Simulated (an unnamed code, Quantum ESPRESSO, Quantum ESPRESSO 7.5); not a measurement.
# The work function of Be(0001), 4 layers, one monolayer of Ga on top sites, level by level

Aim: the work function of each face of Be(0001), 4 layers, one monolayer of Ga on top sites, and how it moves with functional, pseudopotentials and boundary condition.

Calculated with Quantum ESPRESSO 7.5; plane-wave DFT, PBE, GBRV ultrasoft pseudopotentials (geometry and cross-check by the unnamed code with PAW datasets; geometry under PBE).

## Step 1: Starting point

The cell holds 5 atoms: 4 Be and 1 Ga. Its edges and angles: a = 2.290 Å, b = 2.290 Å, c = 24.383 Å, α = 90.0°, β = 90.0°, γ = 60.0°. It derives from Be. Vacuum lies along c.

## Step 2: Relaxation with the unnamed code

The geometry comes first, from a plane-wave PAW code, so that the later runs on this slab share one structure.

input.yaml reads:

```yaml
crystal:
  lattice:
    - [2.29, 0.0, 0.0]
    - [1.145, 1.9831981747, 0.0]
    - [0.0, 0.0, 24.382645]
  atoms:
    - { symbol: Be, position: [0.6666666667, 0.6666666667, 0.3404060552] }
    - { symbol: Be, position: [0.0, 0.0, 0.4139917962] }
    - { symbol: Be, position: [0.6666666667, 0.6666666667, 0.4875775372] }
    - { symbol: Be, position: [0.0, 0.0, 0.5611632782] }
    - { symbol: Ga, position: [0.0, 0.0, 0.6505711337] }
kpoints:
  mp_grid: { grid: [12, 12, 1] }
hamiltonian:
  xc: pbe
scf:
  occupations: { method: fermi_dirac, width: 0.1 }
  convergence: { dr2_threshold: 1.0e-08 }
efield:
  axis: 3
  dipole_correction: true
  ramp_position: 0.97
  ramp_width: 0.04
relax:
  f_tol: 0.01
  constraints: [{ sites: [0, 1] }]
output:
  write_potential: true
  write_density: true
  volumetric_format: npy
```

On the command line:

```
$ dft run input.yaml --threads 2 --pin off --max-ram 4096MiB --backend cpu --events-out ev --progress --plain --runs-dir out
```

Numbers of over 12 decimals in the logs are rounded to 6 here.

Output:

```text
Engine: dft, aarch64-unknown-linux-gnu
Pseudopotentials: kind: paw
Pseudopotential: Be, paw, valence charge 2, recommended cutoff 420 eV (normal), Be.paw
Pseudopotential: Ga, paw, valence charge 13, recommended cutoff 420 eV (normal), Ga.paw
Functional definition: PBE
  parameter kappa = 0.804
  parameter beta = 0.066725
  exchange = pbe_x(kappa = kappa, mu = beta*pi^2/3)
  correlation = pbe_c(beta = beta)
Crystal: 5 atoms, lattice volume = 110.734 Å³
Basis set: ecut = 420 eV, 2145 PW (Γ), exchange–correlation on 32×32×360 points (8 copies of the dense FFT grid, shifted against one another)
Bands: 16, of which v1, the nominal top of the filled ones, is band 11 counted from 1 (10 counted from 0)
Symmetry: 6 space group operations
Space group: P3m1 (ITA 156), of the structure as read, at distance tolerance 4.8e-5 Å
k-points: 19 of 144 (time reversal used)
Non-local potential: Be, projectors of the file, l = 0: 2, l = 1: 2, l = 2: 1
Non-local potential: Ga, projectors of the file, l = 0: 2, l = 1: 2, l = 2: 3, l = 3: 1
PAW form: soft (Blöchl's): semilocal exchange-correlation on the pseudo side does not see the compensation charge
PAW one-centre angular grid: Be, 110 points (default); XC on 64 Gauss nodes
PAW one-centre angular grid: Ga, 590 points (default); XC on 64 Gauss nodes
Initial density: superposition of atomic densities (neutral atoms: chi_scale 0, normalization atom), corrected by the library's trained network
Initial wavefunctions: pseudopotential atomic-orbital guess
Functional: x = pbe(κ = 0.804, μ = 0.219515), c = pbe(β = 0.066725)
SCF iter   1: F=—  HF=-4151.729072 eV  |F-HF|=—  |Δ(HF+E_count)|=         —  Δρ=9.58e-3  dr2=4.18e0  ethr=1.77e-3  p=0.041 e·Å  D=6.68e-2 V/Å  ΔV_dip=-1.63 eV  dr2_dipole=1.65e0  V_vac-E_F(+/−)=3.57/5.20 eV  ⟨swp⟩=11.2  Hψ=2680  notcnv=0
efield: sawtooth ramp at fractional position 0.9700 (set: `efield.ramp_position`, or a place that a band, a saddle search or an elastic batch's reference lends), width 0.0400; the density the first Hamiltonian is built on has a dipole p = 0.041 e·Å; the dipole correction subtracts the counter field D = 6.68e-2 V/Å, which shifts the + side's vacuum level by -1.63 eV against the − side's; the planar-averaged density in the ramp window peaks in size at 1.9e-5 e/Å³
preconditioner: auto → LDOS  [metal: Δε(μ)=0.116 eV  Ē_g=13.868 eV  σ=0.100 eV  W_gap=0.27  n_scr=16 (ndim 8)  ℏωp=16.2 eV  f_vac=0.520  D(μ)=0.93/eV (n_scr^D=8)  β→1.0]
SCF iter   2: F=—  HF=-4151.597084 eV  |F-HF|=—  |Δ(HF+E_count)|=   1.32e-1  Δρ=5.16e-3  dr2=6.41e-1  ethr=1.77e-3  p=0.064 e·Å  D=1.04e-1 V/Å  ΔV_dip=-2.53 eV  dr2_dipole=2.01e-1  V_vac-E_F(+/−)=2.71/5.24 eV  ⟨swp⟩=2.4  Hψ=558  notcnv=0  defer=3
SCF iter   3: F=—  HF=-4151.559426 eV  |F-HF|=—  |Δ(HF+E_count)|=   3.77e-2  Δρ=7.10e-4  dr2=5.30e-3  ethr=1.77e-3  p=0.052 e·Å  D=8.45e-2 V/Å  ΔV_dip=-2.06 eV  dr2_dipole=4.85e-4  V_vac-E_F(+/−)=3.15/5.21 eV  ⟨swp⟩=1.8  Hψ=440  notcnv=0  defer=4
SCF iter   4: F=—  HF=-4151.559132 eV  |F-HF|=—  |Δ(HF+E_count)|=   2.94e-4  Δρ=2.60e-4  dr2=2.37e-4  ethr=2.52e-5  p=0.053 e·Å  D=8.73e-2 V/Å  ΔV_dip=-2.13 eV  dr2_dipole=4.16e-5  V_vac-E_F(+/−)=3.06/5.19 eV  ⟨swp⟩=1.9  Hψ=432  notcnv=0  defer=4
SCF iter   5: F=—  HF=-4151.559137 eV  |F-HF|=—  |Δ(HF+E_count)|=   4.76e-6  Δρ=1.00e-4  dr2=5.33e-5  ethr=1.13e-6  p=0.053 e·Å  D=8.62e-2 V/Å  ΔV_dip=-2.10 eV  dr2_dipole=3.71e-6  V_vac-E_F(+/−)=3.08/5.18 eV  ⟨swp⟩=2.6  Hψ=495  notcnv=0  defer=4
SCF iter   6: F=—  HF=-4151.559154 eV  |F-HF|=—  |Δ(HF+E_count)|=   1.76e-5  Δρ=3.94e-5  dr2=6.70e-6  ethr=2.54e-7  p=0.053 e·Å  D=8.60e-2 V/Å  ΔV_dip=-2.10 eV  dr2_dipole=3.31e-6  V_vac-E_F(+/−)=3.08/5.17 eV  ⟨swp⟩=1.9  Hψ=360  notcnv=0  defer=4
SCF iter   7: F=—  HF=-4151.559153 eV  |F-HF|=—  |Δ(HF+E_count)|=   1.66e-6  Δρ=1.29e-5  dr2=5.08e-7  ethr=3.19e-8  p=0.052 e·Å  D=8.58e-2 V/Å  ΔV_dip=-2.09 eV  dr2_dipole=8.62e-9  V_vac-E_F(+/−)=3.08/5.17 eV  ⟨swp⟩=2.3  Hψ=516  notcnv=0  defer=4
SCF iter   8: F=—  HF=-4151.559153 eV  |F-HF|=—  |Δ(HF+E_count)|=   8.99e-8  Δρ=5.76e-6  dr2=4.57e-8  ethr=2.42e-9  p=0.052 e·Å  D=8.57e-2 V/Å  ΔV_dip=-2.09 eV  dr2_dipole=2.11e-9  V_vac-E_F(+/−)=3.08/5.17 eV  ⟨swp⟩=2.1  Hψ=515  notcnv=0  defer=4
SCF iter   9: F=—  HF=-4151.559153 eV  |F-HF|=—  |Δ(HF+E_count)|=   4.10e-8  Δρ=2.82e-6  dr2=1.89e-8  ethr=4.76e-11  p=0.052 e·Å  D=8.57e-2 V/Å  ΔV_dip=-2.09 eV  dr2_dipole=1.99e-9  V_vac-E_F(+/−)=3.08/5.17 eV  ⟨swp⟩=10.1  Hψ=2204  notcnv=0
SCF iter  10: F=-4151.559153 eV  HF=-4151.559153 eV  |F-HF|=2.27e-9  |Δ(HF+E_count)|=   1.90e-9  Δρ=8.80e-7  dr2=1.84e-9  ethr=4.76e-11  p=0.052 e·Å  D=8.57e-2 V/Å  ΔV_dip=-2.09 eV  dr2_dipole=7.24e-12  V_vac-E_F(+/−)=3.08/5.17 eV  ⟨swp⟩=9.2  Hψ=1987  notcnv=0
SCF 1 converged in 10 iterations: F = -4151.559153 eV  dr2 = 1.84e-9
  greatest PAW one-centre occupation: 0.995 electrons in one spin orbital (limit 2), on the Ga atom at site 4 (counted from 0), in its partial waves of l = 2
relax step   1: F+E_penalty+E_count = -4151.55915295 eV  Δ(F+E_penalty+E_count) = +0.000e0 eV  max|allowed force component| = 1.581e0 eV/Å  Δτ_max = 0.0000 Å  (10 SCF iters, accepted)
Initial density: handed on by an earlier stage of this run
Initial wavefunctions: those handed on with the density
iter 1 solved again at ethr=2.04e-3 eV; its pass at ethr=3.10e-3 eV (dr2=4.28e-1 eV) is discarded
SCF iter   1: F=—  HF=-4151.710279 eV  |F-HF|=—  |Δ(HF+E_count)|=         —  Δρ=4.68e-3  dr2=4.19e-1  ethr=2.04e-3  p=0.052 e·Å  D=8.57e-2 V/Å  ΔV_dip=-2.09 eV  dr2_dipole=1.34e-1  V_vac-E_F(+/−)=2.98/5.07 eV  ⟨swp⟩=1.1  Hψ=1722  notcnv=0  defer=1
efield: sawtooth ramp at fractional position 0.9700 (set: `efield.ramp_position`, or a place that a band, a saddle search or an elastic batch's reference lends), width 0.0400; the density the first Hamiltonian is built on has a dipole p = 0.052 e·Å; the dipole correction subtracts the counter field D = 8.57e-2 V/Å, which shifts the + side's vacuum level by -2.09 eV against the − side's; the planar-averaged density in the ramp window peaks in size at 1.3e-5 e/Å³
preconditioner: auto → LDOS  [metal: Δε(μ)=0.067 eV  Ē_g=14.091 eV  σ=0.100 eV  W_gap=0.16  n_scr=16 (ndim 8)  ℏωp=16.2 eV  f_vac=0.517  D(μ)=1.33/eV (n_scr^D=10)  β→1.0]
SCF iter   2: F=—  HF=-4151.694615 eV  |F-HF|=—  |Δ(HF+E_count)|=   1.57e-2  Δρ=2.89e-3  dr2=3.30e-2  ethr=2.00e-3  p=0.053 e·Å  D=8.60e-2 V/Å  ΔV_dip=-2.10 eV  dr2_dipole=1.24e-3  V_vac-E_F(+/−)=3.06/5.15 eV  ⟨swp⟩=2.1  Hψ=441  notcnv=0  defer=1
[...]
SCF iter   8: F=—  HF=-4151.717924 eV  |F-HF|=—  |Δ(HF+E_count)|=   1.56e-7  Δρ=3.97e-6  dr2=1.08e-7  ethr=3.25e-9  p=0.052 e·Å  D=8.58e-2 V/Å  ΔV_dip=-2.09 eV  dr2_dipole=2.24e-8  V_vac-E_F(+/−)=3.09/5.18 eV  ⟨swp⟩=2.1  Hψ=399  notcnv=0  defer=1
SCF iter   9: F=-4151.717924 eV  HF=-4151.717924 eV  |F-HF|=2.74e-9  |Δ(HF+E_count)|=   1.91e-8  Δρ=9.49e-7  dr2=6.39e-9  ethr=4.76e-11  p=0.052 e·Å  D=8.58e-2 V/Å  ΔV_dip=-2.09 eV  dr2_dipole=1.07e-9  V_vac-E_F(+/−)=3.09/5.18 eV  ⟨swp⟩=8.5  Hψ=2249  notcnv=0
SCF 3 converged in 9 iterations: F = -4151.717924 eV  dr2 = 6.39e-9
  greatest PAW one-centre occupation: 0.994 electrons in one spin orbital (limit 2), on the Ga atom at site 4 (counted from 0), in its partial waves of l = 2
relax step   3: F+E_penalty+E_count = -4151.71792359 eV  Δ(F+E_penalty+E_count) = -3.003e-2 eV  max|allowed force component| = 1.441e-1 eV/Å  Δτ_max = 0.0783 Å  (9 SCF iters, accepted)
[...]
relax step   4: F+E_penalty+E_count = -4151.72542671 eV  Δ(F+E_penalty+E_count) = -7.503e-3 eV  max|allowed force component| = 9.999e-2 eV/Å  Δτ_max = 0.0741 Å  (9 SCF iters, accepted)
[...]
relax step   5: F+E_penalty+E_count = -4151.73607059 eV  Δ(F+E_penalty+E_count) = -1.064e-2 eV  max|allowed force component| = 2.887e-2 eV/Å  Δτ_max = 0.1927 Å  (10 SCF iters, accepted)
[...]
relax step   6: F+E_penalty+E_count = -4151.73678720 eV  Δ(F+E_penalty+E_count) = -7.166e-4 eV  max|allowed force component| = 2.260e-2 eV/Å  Δτ_max = 0.0283 Å  (8 SCF iters, accepted)
[...]
relax step   7: F+E_penalty+E_count = -4151.73680831 eV  Δ(F+E_penalty+E_count) = -2.112e-5 eV  max|allowed force component| = 3.755e-2 eV/Å  Δτ_max = 0.1498 Å  (9 SCF iters, accepted)
[...]
relax step   8: F+E_penalty+E_count = -4151.73773374 eV  Δ(F+E_penalty+E_count) = -9.254e-4 eV  max|allowed force component| = 1.087e-2 eV/Å  Δτ_max = 0.0585 Å  (9 SCF iters, accepted)
SCF iter   1: F=—  HF=-4151.737795 eV  |F-HF|=—  |Δ(HF+E_count)|=         —  Δρ=3.14e-4  dr2=9.83e-4  ethr=4.17e-5  p=0.036 e·Å  D=5.85e-2 V/Å  ΔV_dip=-1.43 eV  dr2_dipole=3.40e-4  V_vac-E_F(+/−)=3.81/5.24 eV  ⟨swp⟩=2.4  Hψ=823  notcnv=0  defer=1
efield: sawtooth ramp at fractional position 0.9700 (set: `efield.ramp_position`, or a place that a band, a saddle search or an elastic batch's reference lends), width 0.0400; the density the first Hamiltonian is built on has a dipole p = 0.036 e·Å; the dipole correction subtracts the counter field D = 5.85e-2 V/Å, which shifts the + side's vacuum level by -1.43 eV against the − side's; the planar-averaged density in the ramp window peaks in size at 1.5e-5 e/Å³
preconditioner: auto → LDOS  [metal: Δε(μ)=0.153 eV  Ē_g=14.176 eV  σ=0.100 eV  W_gap=0.36  n_scr=16 (ndim 8)  ℏωp=16.2 eV  f_vac=0.494  D(μ)=1.26/eV (n_scr^D=10)  β→1.0]
SCF iter   2: F=—  HF=-4151.737713 eV  |F-HF|=—  |Δ(HF+E_count)|=   8.23e-5  Δρ=1.13e-4  dr2=5.64e-5  ethr=4.68e-6  p=0.036 e·Å  D=5.87e-2 V/Å  ΔV_dip=-1.43 eV  dr2_dipole=6.51e-6  V_vac-E_F(+/−)=3.81/5.24 eV  ⟨swp⟩=2.1  Hψ=517  notcnv=0  defer=1
SCF iter   3: F=—  HF=-4151.737761 eV  |F-HF|=—  |Δ(HF+E_count)|=   4.79e-5  Δρ=4.20e-5  dr2=4.33e-6  ethr=2.68e-7  p=0.036 e·Å  D=5.86e-2 V/Å  ΔV_dip=-1.43 eV  dr2_dipole=6.96e-9  V_vac-E_F(+/−)=3.81/5.24 eV  ⟨swp⟩=2.8  Hψ=589  notcnv=0  defer=1
SCF iter   4: F=—  HF=-4151.737759 eV  |F-HF|=—  |Δ(HF+E_count)|=   1.21e-6  Δρ=1.66e-5  dr2=8.16e-7  ethr=2.06e-8  p=0.036 e·Å  D=5.86e-2 V/Å  ΔV_dip=-1.43 eV  dr2_dipole=2.49e-7  V_vac-E_F(+/−)=3.81/5.24 eV  ⟨swp⟩=2.0  Hψ=501  notcnv=0  defer=1
SCF iter   5: F=—  HF=-4151.737759 eV  |F-HF|=—  |Δ(HF+E_count)|=   7.26e-8  Δρ=4.28e-6  dr2=4.29e-8  ethr=3.89e-9  p=0.036 e·Å  D=5.86e-2 V/Å  ΔV_dip=-1.43 eV  dr2_dipole=5.60e-9  V_vac-E_F(+/−)=3.81/5.24 eV  ⟨swp⟩=2.2  Hψ=476  notcnv=0  defer=1
SCF iter   6: F=-4151.737759 eV  HF=-4151.737759 eV  |F-HF|=9.11e-10  |Δ(HF+E_count)|=   2.93e-8  Δρ=1.59e-6  dr2=8.98e-9  ethr=4.76e-11  p=0.036 e·Å  D=5.86e-2 V/Å  ΔV_dip=-1.43 eV  dr2_dipole=2.26e-9  V_vac-E_F(+/−)=3.81/5.24 eV  ⟨swp⟩=10.2  Hψ=2175  notcnv=0
SCF 9 converged in 6 iterations: F = -4151.737759 eV  dr2 = 8.98e-9
relax step   9: F+E_penalty+E_count = -4151.73775939 eV  Δ(F+E_penalty+E_count) = -2.565e-5 eV  max|allowed force component| = 5.867e-3 eV/Å  Δτ_max = 0.0081 Å  (6 SCF iters, accepted)
NSCF: frozen V_eff on 19 k-points
the band table was solved once a step of the walk had ended and its energy, with any forces and stress, was formed, with the checks that follow a solve (2434 applications of the Hamiltonian). They found nothing against the state; the energy, forces and stress were not computed again (output.eigenvalues in the input reference)
WARN: The output density's exchange-correlation potential varies sharply where the density is thin. Do not read a vacuum level from v_tot or v_xc, or from such a field of the output density. On a cell that repeats whose density bears no net charge and no dipole along the vacuum's axis use v_es (v_loc + v_h of the components); under efield.dipole_correction with no amplitude use v_es + v_field, which holds any externa [...]
SCF converged after 6 iterations
Free energy (F): -4151.737759 eV
Harris-Foulkes:  -4151.737759 eV  (|F-HF|=9.11e-10)
Internal energy: -4151.695861 eV  (E = F + TS)
E sigma→0 (E₀):  -4151.716810 eV
Entropy (-TS):   -0.041899 eV (-8.380 meV/atom)
Fermi energy:    1.384795 eV
Dipole field:    D = 0.058697 V/Å  (p = 0.035920 e·Å, saw-weighted, corrected)
Work function:   Φ+ = 3.8087 eV   Φ− = 5.2400 eV
Levels:          The Fermi level and band energies are counted from a zero that moves with the ramp; work functions are not
--- Per-component energies (eV) ---
  E_band       = -184.179556
  E_kinetic    = 199.627421
  E_local      = -16147.480660  (includes V_loc(G=0)·N_el)
  E_nonlocal   = 440.232847
  E_hartree    = 7938.772553
  E_xc         = -149.301490
  E_vxc        = -142.533080  (∫ρ·V_xc dr)
  E_paw        = -2222.395558  (= ΣΔE_a)
  E_vpaw       = -408.636016  (= ΣTr[D̂ρ^β])
  E_aug_tail   = -0.000130  (compensation charges beyond the density's cutoff)
  E_efield     = 0.001054  (sawtooth field / dipole correction)
  E_vefield    = -2.940894  (∫n·V_field dr)
  E_ewald      = 5788.848101
  E_smearing   = -0.041899  (= −TS)
  E_closure    = -0.000000  (closes the sum)
  Σ components = -4151.737759   (vs F -4151.737759, Δ=0.00e0)
--- Forces (eV/Å), atoms counted from 1 ---
  atom   1  Be    -0.00000000    -0.00000000    -0.05942925
  atom   2  Be     0.00000000     0.00000000     0.05513822
  atom   3  Be     0.00000000    -0.00000000    -0.00010584
  atom   4  Be     0.00000000     0.00000000     0.00586653
  atom   5  Ga    -0.00000000    -0.00000000    -0.00147661
  max |Σ_I F_I| component: 6.95e-6 eV/Å
--- Band table (eV; the first three rows and the last of 19) ---
  k-point 0: bands = [... 7 lower, -7.3870, -5.4611, -3.9020, -1.2515, 0.5416, 4.4217, 5.4672, 6.2330, ... 1 higher]
  k-point 1: bands = [... 7 lower, -7.1860, -5.2410, -3.6302, -1.0293, 0.7785, 4.6645, 5.6644, 6.4884, ... 1 higher]
  k-point 2: bands = [... 7 lower, -6.5857, -4.5968, -2.8318, -0.3725, 1.4823, 5.3516, 6.2326, 7.2463, ... 1 higher]
  k-point 18: bands = [... 7 lower, 0.5993, 0.8222, 0.9583, 1.7514, 1.8390, 2.1609, 2.7829, 4.0578, ... 1 higher]
--- Relaxed structure (9 steps of the walk, 9 accepted, 0 SCFs on fresh bases) ---
  F+E_penalty+E_count = -4151.73775939 eV   max|allowed force component| = 5.867e-3 eV/Å
  atoms:
    - { symbol: Be, position: [0.666667, 0.666667, 0.3404060552] }
    - { symbol: Be, position: [0, 0, 0.4139917962] }
    - { symbol: Be, position: [0.666667, 0.666667, 0.486692] }
    - { symbol: Be, position: [-1.6457835508002413e-18, 0, 0.559958] }
    - { symbol: Ga, position: [3.011444039720233e-17, 0, 0.672633] }
```

Wall time 14 s (2 threads of Arm Neoverse V2, shared host); peak memory 0.34 GiB.

Relaxation path:

| step | energy less that of the first step (eV) | largest force component (eV/Å) |
| --- | --- | --- |
| 1 | 0.0000 | 1.5811 |
| 2 | -0.1287 | 0.5399 |
| 3 | -0.1588 | 0.1441 |
| 4 | -0.1663 | 0.1000 |
| 5 | -0.1769 | 0.0289 |
| 6 | -0.1776 | 0.0226 |
| 7 | -0.1777 | 0.0376 |
| 8 | -0.1786 | 0.0109 |
| 9 | -0.1786 | 0.0059 |

Forces are held to the 6 operations that the run works with; a distortion that breaks them can't arise in this run.

The atoms that moved most (Å):

| atom | dx | dy | dz | length |
| --- | --- | --- | --- | --- |
| Ga5 | 0.000 | 0.000 | 0.538 | 0.538 |
| Be4 | 0.000 | 0.000 | -0.029 | 0.029 |
| Be3 | 0.000 | 0.000 | -0.022 | 0.022 |

The relaxed structure:

```cif
data_structure
_symmetry_space_group_name_H-M 'P 1'
_symmetry_Int_Tables_number 1
_cell_length_a 2.2900
_cell_length_b 2.2900
_cell_length_c 24.3826
_cell_angle_alpha 90.000
_cell_angle_beta 90.000
_cell_angle_gamma 60.000
_cell_volume 110.73
loop_
_atom_site_label
_atom_site_type_symbol
_atom_site_fract_x
_atom_site_fract_y
_atom_site_fract_z
_atom_site_occupancy
Be1 Be 0.66667 0.66667 0.34041 1
Be2 Be 0.00000 0.00000 0.41399 1
Be3 Be 0.66667 0.66667 0.48669 1
Be4 Be 0.00000 0.00000 0.55996 1
Ga5 Ga 0.00000 0.00000 0.67263 1
```

The relaxation lowers the energy by 36 meV an atom. Held were the atoms numbered 1 and 2; the forces quoted are those on the free ones.

Numbers from this step:

| Item | Value |
| --- | --- |
| free energy | -4151.7378 eV |
| energy at zero smearing | -4151.7168 eV |
| smearing term TS | 0.04190 eV |
| Fermi energy | 1.385 eV |
| symmetry operations | 6 |
| work function of the upper face | 3.809 eV |
| work function of the lower face | 5.240 eV |
| dipole along the normal | 0.03592 e·Å |

(Continued in part 2 of 6.)

[Logs are printed without paths, hosts, clocks, repeated set-up lines and the standing remarks that a program may print on its own settings, such as how far it seeks lower states.]

[Hosts, paths, dates, database ids (printed as entryN), source tags and the programs' standing remarks are cut or masked in the printed files.]

[Maps of the electrostatic potential energy from the unnamed code leave out the sawtooth potential of an applied field or a dipole correction, so their vacuum need not be flat; planar profiles and work functions include it.]
